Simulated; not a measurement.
# Dielectric response of MgO (110) films, part 4 of 6

Wanted: ε of rocksalt MgO (110) by finite fields on slabs, and the band edges against the vacuum where run.

Plane-wave DFT, PBE, built-in PAW (the session's first sound run).

So far, gap on the k-mesh (eV): step 2 (relaxation, 10 atoms, units 5) 1.88; step 10 (relaxation, 16 atoms, units 8) 2.09; step 11 (single point on the relaxed film, 16 atoms, units 8) 2.09; step 12 (single point, 16 atoms, units 8, field 0.05 V/Å) 1.95; step 13 (atoms held, 16 atoms, units 8, field -0.05 V/Å) 1.95.

### 15. Relaxation, 24 atoms, units 12

This step: plane-wave DFT, PBE, built-in PAW.

System of this step: MgO (110), 12 units. The cell holds 24 atoms: 12 Mg and 12 O. Its edges and angles: a = 2.977 Å, b = 4.210 Å, c = 34.373 Å, α = 90.0°, β = 90.0°, γ = 90.0°. It derives from MgO (rocksalt MgO). Vacuum lies along c.

The next thickness, treated alike, so that differences show the interior and the faces cancel.

The input, input.yaml:

```yaml
crystal:
  lattice:
    - [2.97691955, 0.0, 0.0]
    - [0.0, 4.21, 0.0]
    - [0.0, 0.0, 34.3730575184]
  atoms:
    - { symbol: Mg, position: [0.5, 0.5, 0.2618329776] }
    - { symbol: O, position: [0.5, 0.0, 0.2618329776] }
    - { symbol: Mg, position: [0.0, 0.0, 0.3051360726] }
    - { symbol: O, position: [0.0, 0.5, 0.3051360726] }
    - { symbol: Mg, position: [0.5, 0.5, 0.3484391676] }
    - { symbol: O, position: [0.5, 0.0, 0.3484391676] }
    - { symbol: Mg, position: [0.0, 0.0, 0.3917422626] }
    - { symbol: O, position: [0.0, 0.5, 0.3917422626] }
    - { symbol: Mg, position: [0.5, 0.5, 0.4350453575] }
    - { symbol: O, position: [0.5, 0.0, 0.4350453575] }
    - { symbol: Mg, position: [0.0, 0.0, 0.4783484525] }
    - { symbol: O, position: [0.0, 0.5, 0.4783484525] }
    - { symbol: Mg, position: [0.5, 0.5, 0.5216515475] }
    - { symbol: O, position: [0.5, 0.0, 0.5216515475] }
    - { symbol: Mg, position: [0.0, 0.0, 0.5649546425] }
    - { symbol: O, position: [0.0, 0.5, 0.5649546425] }
    - { symbol: Mg, position: [0.5, 0.5, 0.6082577374] }
    - { symbol: O, position: [0.5, 0.0, 0.6082577374] }
    - { symbol: Mg, position: [0.0, 0.0, 0.6515608324] }
    - { symbol: O, position: [0.0, 0.5, 0.6515608324] }
    - { symbol: Mg, position: [0.5, 0.5, 0.6948639274] }
    - { symbol: O, position: [0.5, 0.0, 0.6948639274] }
    - { symbol: Mg, position: [0.0, 0.0, 0.7381670224] }
    - { symbol: O, position: [0.0, 0.5, 0.7381670224] }
kpoints:
  mp_grid: { grid: [10, 6, 1] }
hamiltonian:
  xc: pbe
scf:
  occupations: { method: fixed }
  convergence: { dr2_threshold: 1.0e-09 }
efield:
  axis: 3
  dipole_correction: true
  ramp_position: 0.97
  ramp_width: 0.06
relax:
  f_tol: 0.003
  max_steps: 100
output:
  write_potential: true
  write_density: true
  volumetric_format: npy
```

Launch:

```bash
$ dft run input.yaml --threads 4 --pin off --max-ram 8192MiB --backend cpu --events-out ev --progress --plain --runs-dir out
```

Numbers of over 12 decimals in the logs are rounded to 6 here.

The log of the run:

```text
[...]
Crystal: 24 atoms, lattice volume = 430.792 Å³
Basis set: ecut = 420 eV, 8325 PW (Γ), exchange–correlation on 40×60×480 points (8 copies of the dense FFT grid, shifted against one another)
Bands: 120, of which v1, the nominal top of the filled ones, is band 96 counted from 1 (95 counted from 0)
Symmetry: 4 space group operations
k-points: 24 of 60
[...]
- { symbol: Mg, position: [0.5, 0.5, 0.610177] }
    - { symbol: O, position: [0.5, 0.0, 0.609899] }
    - { symbol: Mg, position: [0.0, 0.0, 0.653041] }
    - { symbol: O, position: [0.0, 0.5, 0.653614] }
    - { symbol: Mg, position: [0.5, 0.5, 0.699921] }
    - { symbol: O, position: [0.5, 0.0, 0.698245] }
    - { symbol: Mg, position: [0.0, 0.0, 0.737879] }
    - { symbol: O, position: [0.0, 0.5, 0.740460] }
[key lines of the parts left out:]
SCF converged after 6 iterations
Free energy (F): -29926.230146 eV
Fermi energy:    2.527751 eV
Dipole field:    D = 0.000000 V/Å  (p = 0.000000 e·Å, saw-weighted, corrected)
Work function:   Φ+ = 4.6037 eV   Φ− = 4.6036 eV
```

The job ended after 3.5 min (4 threads of Arm Neoverse V1, shared host; peak memory 1.6 GiB; 14 min of CPU time).

Step by step:

```
step  energy less that of the first step (eV)  largest force component (eV/Å)
   1                                   0.0000                          0.9917
   2                                  -0.1432                          0.6161
   3                                  -0.2335                          0.1191
   4                                  -0.2377                          0.0250
   5                                  -0.2378                          0.0076
   6                                  -0.2379                          0.0002
```

Forces are held to the 4 operations that the run works with; a distortion that breaks them can't arise in this run.

The atoms that moved most (Å):

```
atom     dx     dy      dz  length
Mg21  0.000  0.000   0.174   0.174
 Mg3  0.000  0.000  -0.174   0.174
 O22  0.000  0.000   0.116   0.116
  O4  0.000  0.000  -0.116   0.116
 O24  0.000  0.000   0.079   0.079
  O2  0.000  0.000  -0.079   0.079
  O6  0.000  0.000  -0.071   0.071
 O20  0.000  0.000   0.071   0.071
```

Running mean over 1.488 Å of the planar mean; the ramp of the sawtooth is left out. Table of electron's electrostatic potential energy less the highest filled level by z:

z (Å), electron's electrostatic potential energy less the highest filled level (eV) and a bar from the least value:
```
        4       4.60 ##############################
        5       4.60 ##############################
        6       4.59 ##############################
        7       4.40 #############################
        8       1.24 #####################
        9      -5.83 ###
       10      -6.86 
       11      -5.32 ####
       12      -5.99 ##
       13      -6.12 ##
       14      -5.83 ###
       15      -6.02 ##
       16      -5.98 ##
       17      -5.89 ###
       18      -6.04 ##
       19      -5.97 ##
       20      -5.84 ###
       21      -6.07 ##
       22      -6.09 ##
       23      -5.39 ####
       24      -6.22 ##
       25      -6.81 
       26      -2.25 ############
       27       4.04 #############################
       28       4.56 ##############################
       29       4.60 ##############################
       30       4.60 ##############################
       31       4.60 ##############################
```

The relaxation took 6 steps and lowered the energy by 0.24 eV; the largest force on the free atoms ends at 1.5e-4 eV/Å.

The gap is 2.13 eV, with the valence edge 4.60 eV and the conduction edge 2.48 eV under the upper vacuum level.

### 16. Side by side

Times are for 4 threads of Arm Neoverse V1, shared host. The series side by side:

```
no.  units  gap by band count (eV)  ionisation energy, upper face (eV)  electron affinity, upper face (eV)     time  memory (GiB)
  1      5                   1.878                               4.569                               2.692     38 s          0.71
  2      8                   2.086                               4.606                               2.521     95 s           1.1
  3     12                   2.129                               4.604                               2.475  3.5 min           1.6
```

The valence density, planar mean (5) oscillates, so the rows of the table below give means over windows of 1.48 Å about each position, cut where the curve ends. Its maxima inside the range that stand out by 2 % of the span (Å: e/Å³): 9.0: 1.59, 10.4: 1.60, 12.0: 1.63, 13.6: 1.60, 14.9: 1.59. Its minima: 9.8: 0.341, 11.2: 0.265, 12.7: 0.265, 14.2: 0.341.

The runs together. Table of valence density, planar mean by z; means over each step:

```
z (Å)  5 (e/Å³)  8 (e/Å³)  12 (e/Å³)
 5.18    5.6e-5    5.9e-5     6.7e-5
 6.66   0.00266   0.00287    0.00328
 8.14     0.260     0.288      0.331
 9.62     0.966     0.982      0.986
11.10     0.786     0.756      0.759
12.58     0.795     0.862      0.857
14.06     0.962     0.815      0.822
15.54     0.535     0.862      0.840
17.02   0.00555     0.783      0.830
18.50    1.1e-4     0.957      0.841
19.98    2.4e-6     0.585      0.833
21.46         0   0.00652      0.856
22.94         0    1.3e-4      0.802
```

### 17. The relaxed film, single point, 24 atoms, units 12

The next thickness, treated alike, so that differences show the interior and the faces cancel.

The input, input.yaml:

```yaml
crystal:
  lattice:
    - [2.97691955, 0.0, 0.0]
    - [0.0, 4.21, 0.0]
    - [0.0, 0.0, 34.3730575184]
  atoms:
    - { symbol: Mg, position: [0.5, 0.5, 0.2621214714] }
    - { symbol: O, position: [0.5, 0.0, 0.2595401278] }
    - { symbol: Mg, position: [0.0, 0.0, 0.3000789182] }
    - { symbol: O, position: [0.0, 0.5, 0.3017549446] }
    - { symbol: Mg, position: [0.5, 0.5, 0.3469591416] }
    - { symbol: O, position: [0.5, 0.0, 0.3463858103] }
    - { symbol: Mg, position: [0.0, 0.0, 0.3898230163] }
    - { symbol: O, position: [0.0, 0.5, 0.390101221] }
    - { symbol: Mg, position: [0.5, 0.5, 0.4342219795] }
    - { symbol: O, position: [0.5, 0.0, 0.4341024259] }
    - { symbol: Mg, position: [0.0, 0.0, 0.477957067] }
    - { symbol: O, position: [0.0, 0.5, 0.4780272561] }
    - { symbol: Mg, position: [0.5, 0.5, 0.5220429329] }
    - { symbol: O, position: [0.5, 0.0, 0.5219727437] }
    - { symbol: Mg, position: [0.0, 0.0, 0.5657780205] }
    - { symbol: O, position: [0.0, 0.5, 0.5658975739] }
    - { symbol: Mg, position: [0.5, 0.5, 0.6101769837] }
    - { symbol: O, position: [0.5, 0.0, 0.6098987789] }
    - { symbol: Mg, position: [0.0, 0.0, 0.6530408585] }
    - { symbol: O, position: [0.0, 0.5, 0.6536141896] }
    - { symbol: Mg, position: [0.5, 0.5, 0.699921082] }
    - { symbol: O, position: [0.5, 0.0, 0.6982450555] }
    - { symbol: Mg, position: [0.0, 0.0, 0.7378785288] }
    - { symbol: O, position: [0.0, 0.5, 0.7404598724] }
kpoints:
  mp_grid: { grid: [10, 6, 1] }
hamiltonian:
  xc: pbe
scf:
  occupations: { method: fixed }
  convergence: { dr2_threshold: 1.0e-09 }
efield:
  axis: 3
  dipole_correction: true
  ramp_position: 0.97
  ramp_width: 0.06
output:
  eigenvalues: true
  dos: { projected: true, e_range: [-7, 7] }
  write_potential: true
  write_density: true
  volumetric_format: npy
checkpoint:
  write: end12.run
  compress: false
  write_wavefunctions: false
```

The log of the run:

```text
[...]
Crystal: 24 atoms, lattice volume = 430.792 Å³
Basis set: ecut = 420 eV, 8325 PW (Γ)
Bands: 120, of which v1, the nominal top of the filled ones, is band 96 counted from 1 (95 counted from 0)
Symmetry: 4 space group operations
k-points: 24 of 60
[...]
k-point 0: bands = [... 92 lower, 1.5770, 1.6375, 2.5277, 2.5277, 4.6566, 4.6756, 6.5588, 7.0325, ... 20 higher]
  k-point 1: bands = [... 92 lower, 1.4988, 1.5409, 2.5045, 2.5045, 4.9917, 4.9963, 7.0383, 7.2873, ... 20 higher]
  k-point 2: bands = [... 92 lower, 1.4848, 1.4870, 2.4595, 2.4596, 5.5714, 5.5718, 7.9435, 8.1567, ... 20 higher]
  k-point 23: bands = [... 92 lower, 1.0640, 1.0640, 1.6749, 1.6749, 7.6113, 7.6113, 9.6482, 9.6482, ... 20 higher]
[key lines of the parts left out:]
SCF converged after 10 iterations
Free energy (F): -29926.231209 eV
Fermi energy:    2.527713 eV
Dipole field:    D = 0.000000 V/Å  (p = 0.000000 e·Å, saw-weighted, corrected)
Work function:   Φ+ = 4.6036 eV   Φ− = 4.6035 eV
```

Elapsed: 66 s, on 4 threads; peak memory 2 GiB; 4.3 min of CPU time.

Running mean over 1.488 Å of the planar mean; the ramp of the sawtooth is left out. Electron's electrostatic potential energy less the highest filled level against z:

```
z (Å)  electron's electrostatic potential energy less the highest filled level (eV)
    4                                                                          4.60
    5                                                                          4.60
    6                                                                          4.59
    7                                                                          4.40
    8                                                                          1.24
    9                                                                         -5.83
   10                                                                         -6.86
   11                                                                         -5.32
   12                                                                         -5.99
   13                                                                         -6.12
   14                                                                         -5.83
   15                                                                         -6.02
   16                                                                         -5.98
   17                                                                         -5.89
   18                                                                         -6.04
   19                                                                         -5.97
   20                                                                         -5.84
   21                                                                         -6.07
   22                                                                         -6.09
   23                                                                         -5.39
   24                                                                         -6.22
   25                                                                         -6.81
   26                                                                         -2.25
   27                                                                          4.04
   28                                                                          4.56
   29                                                                          4.60
   30                                                                          4.60
   31                                                                          4.60
```

The gap is 2.13 eV, with the valence edge 4.60 eV and the conduction edge 2.47 eV under the upper vacuum level.

### 18. Atoms held, 24 atoms, units 12, field 0.05 V/Å

input.yaml, as its differences from that of step 17:

```diff
@@ -36,3 +36,3 @@
   occupations: { method: fixed }
-  convergence: { dr2_threshold: 1.0e-09 }
+  convergence: { dr2_threshold: 1.0e-10 }
 efield:
@@ -42,5 +42,4 @@
   ramp_width: 0.06
+  amplitude: 0.05
 output:
-  eigenvalues: true
-  dos: { projected: true, e_range: [-7, 7] }
   write_potential: true
@@ -48,5 +47 @@
   volumetric_format: npy
-checkpoint:
-  write: end12.run
-  compress: false
-  write_wavefunctions: false
```

The log of the run:

```text
[...]
Crystal: 24 atoms, lattice volume = 430.792 Å³
Basis set: ecut = 420 eV, 8325 PW (Γ)
Bands: 120, of which v1, the nominal top of the filled ones, is band 96 counted from 1 (95 counted from 0)
Symmetry: 4 space group operations
k-points: 24 of 60
[...]
k-point 0: bands = [... 92 lower, 1.5912, 1.6676, 2.4040, 2.6512, 4.5244, 4.8067, 6.5411, 6.8386, ... 20 higher]
  k-point 1: bands = [... 92 lower, 1.5506, 1.5797, 2.3806, 2.6282, 4.8475, 5.1394, 6.9818, 7.1440, ... 20 higher]
  k-point 2: bands = [... 92 lower, 1.3844, 1.6011, 2.3353, 2.5836, 5.4199, 5.7225, 7.7553, 8.2304, ... 20 higher]
  k-point 23: bands = [... 92 lower, 1.0734, 1.1705, 1.5582, 1.7921, 7.4804, 7.7419, 9.5083, 9.6351, ... 20 higher]
[key lines of the parts left out:]
SCF converged after 14 iterations
Free energy (F): -29926.232404 eV
Fermi energy:    2.651164 eV
Dipole field:    D = 0.020082 V/Å  (p = 0.047809 e·Å, saw-weighted, corrected)
```

Run time: 72 s. Hardware: 4 threads; peak memory 2 GiB; 4.8 min of CPU time.

The dipole is 0.0478 e·Å, and the gap on the mesh 1.873 eV.

### 19. Atoms held, 24 atoms, units 12, field -0.05 V/Å

input.yaml, as its differences from that of step 18:

```diff
@@ -42,3 +42,3 @@
   ramp_width: 0.06
-  amplitude: 0.05
+  amplitude: -0.05
 output:
```

The log of the run:

```text
[...]
Crystal: 24 atoms, lattice volume = 430.792 Å³
Basis set: ecut = 420 eV, 8325 PW (Γ)
Bands: 120, of which v1, the nominal top of the filled ones, is band 96 counted from 1 (95 counted from 0)
Symmetry: 4 space group operations
k-points: 24 of 60
[...]
k-point 0: bands = [... 92 lower, 1.5912, 1.6676, 2.4040, 2.6512, 4.5244, 4.8067, 6.5411, 6.8386, ... 20 higher]
  k-point 1: bands = [... 92 lower, 1.5506, 1.5797, 2.3806, 2.6282, 4.8475, 5.1394, 6.9818, 7.1440, ... 20 higher]
  k-point 2: bands = [... 92 lower, 1.3844, 1.6011, 2.3353, 2.5836, 5.4199, 5.7225, 7.7553, 8.2304, ... 20 higher]
  k-point 23: bands = [... 92 lower, 1.0734, 1.1705, 1.5582, 1.7921, 7.4804, 7.7419, 9.5083, 9.6351, ... 20 higher]
[key lines of the parts left out:]
SCF converged after 14 iterations
Free energy (F): -29926.232404 eV
Fermi energy:    2.651164 eV
Dipole field:    D = -0.020082 V/Å  (p = -0.047809 e·Å, saw-weighted, corrected)
```

Run time: 73 s. Hardware: 4 threads; peak memory 2 GiB; 4.8 min of CPU time.

The dipole is -0.0478 e·Å, and the gap on the mesh 1.873 eV.

### 20. Response with the atoms held, 24 atoms, units 12

This step: plane-wave DFT, PBE, built-in PAW; response to a field along the normal, atoms held.

Local field over the applied field, running mean. From the potentials at -0.05 and 0.05 V/Å; running mean over 1.488 Å, taken twice. The local field over applied field by z:

z (Å), local field over applied field and a bar from the least value:
```
      4.5      0.998 ##############################
      5.0      0.995 ##############################
      5.5      0.985 #############################
      6.0      0.963 #############################
      6.5      0.912 ###########################
      7.0      0.815 #######################
      7.5      0.664 #################
      8.0      0.485 ##########
      8.5      0.328 ####
      9.0      0.237 #
      9.5      0.220 
     10.0      0.249 #
     10.5      0.285 ###
     11.0      0.305 ###
     11.5      0.306 ###
     12.0      0.301 ###
     12.5      0.298 ###
     13.0      0.301 ###
     13.5      0.305 ###
     14.0      0.308 ###
     14.5      0.309 ###
     15.0      0.308 ###
     15.5      0.307 ###
     16.0      0.308 ###
     16.5      0.308 ###
     17.0      0.309 ###
     17.5      0.309 ###
     18.0      0.308 ###
     18.5      0.307 ###
     19.0      0.307 ###
     19.5      0.308 ###
     20.0      0.309 ###
     20.5      0.308 ###
     21.0      0.304 ###
     21.5      0.300 ###
     22.0      0.298 ###
     22.5      0.302 ###
     23.0      0.307 ###
     23.5      0.302 ###
     24.0      0.277 ##
     24.5      0.240 #
     25.0      0.218 
     25.5      0.253 #
     26.0      0.363 ######
     26.5      0.531 ############
     27.0      0.706 ###################
     27.5      0.845 ########################
     28.0      0.929 ###########################
     28.5      0.971 #############################
     29.0      0.988 ##############################
     29.5      0.996 ##############################
     30.0      0.998 ##############################
```

The induced dipole is that of a conductor 13.81 Å thick.

### 21. Field on, atoms free, 24 atoms, units 12, field 0.05 V/Å

This step: plane-wave DFT, PBE, built-in PAW.

The same pair of relaxations in the field for this thickness.

input.yaml, as its differences from that of step 19:

```diff
@@ -42,3 +42,6 @@
   ramp_width: 0.06
-  amplitude: -0.05
+  amplitude: 0.05
+relax:
+  f_tol: 0.0006
+  max_steps: 70
 output:
```

The log of the run:

```text
[...]
Crystal: 24 atoms, lattice volume = 430.792 Å³
Basis set: ecut = 420 eV, 8325 PW (Γ), exchange–correlation on 40×60×480 points (8 copies of the dense FFT grid, shifted against one another)
Bands: 120, of which v1, the nominal top of the filled ones, is band 96 counted from 1 (95 counted from 0)
Symmetry: 4 space group operations
k-points: 24 of 60
[...]
- { symbol: O, position: [0.0, 0.5, 0.565869] }
    - { symbol: Mg, position: [0.5, 0.5, 0.610201] }
    - { symbol: O, position: [0.5, 0.0, 0.609877] }
    - { symbol: Mg, position: [0.0, 0.0, 0.653074] }
    - { symbol: O, position: [0.0, 0.5, 0.653580] }
    - { symbol: Mg, position: [0.5, 0.5, 0.699939] }
    - { symbol: O, position: [0.5, 0.0, 0.698234] }
    - { symbol: Mg, position: [0.0, 0.0, 0.737918] }
    - { symbol: O, position: [0.0, 0.5, 0.740418] }
[key lines of the parts left out:]
SCF converged after 5 iterations
Free energy (F): -29926.231675 eV
Fermi energy:    2.561986 eV
Dipole field:    D = 0.025698 V/Å  (p = 0.061179 e·Å, saw-weighted, corrected)
```

Run time: 2.5 min. Hardware: 4 threads; peak memory 1.6 GiB.

Hardly anything moved in the relaxation; the energy changed by under 0.2 meV an atom.

The relaxation took 4 steps and lowered the energy by 3.3e-4 eV; the largest force on the free atoms ends at 2.7e-4 eV/Å.

The dipole is 0.0612 e·Å, and the gap on the mesh 2.051 eV.

(Part 4 of 6 ends here.)

[Logs are printed without paths, hosts, clocks, repeated set-up lines and the standing remarks that a program may print on its own settings, such as how far it seeks lower states.]

[Hosts, paths, dates, database ids (printed as entryN), source tags and the programs' standing remarks are cut or masked in the printed files.]

[Maps of the electrostatic potential energy from the program leave out the sawtooth potential of an applied field or a dipole correction, so their vacuum need not be flat; planar profiles and work functions include it.]
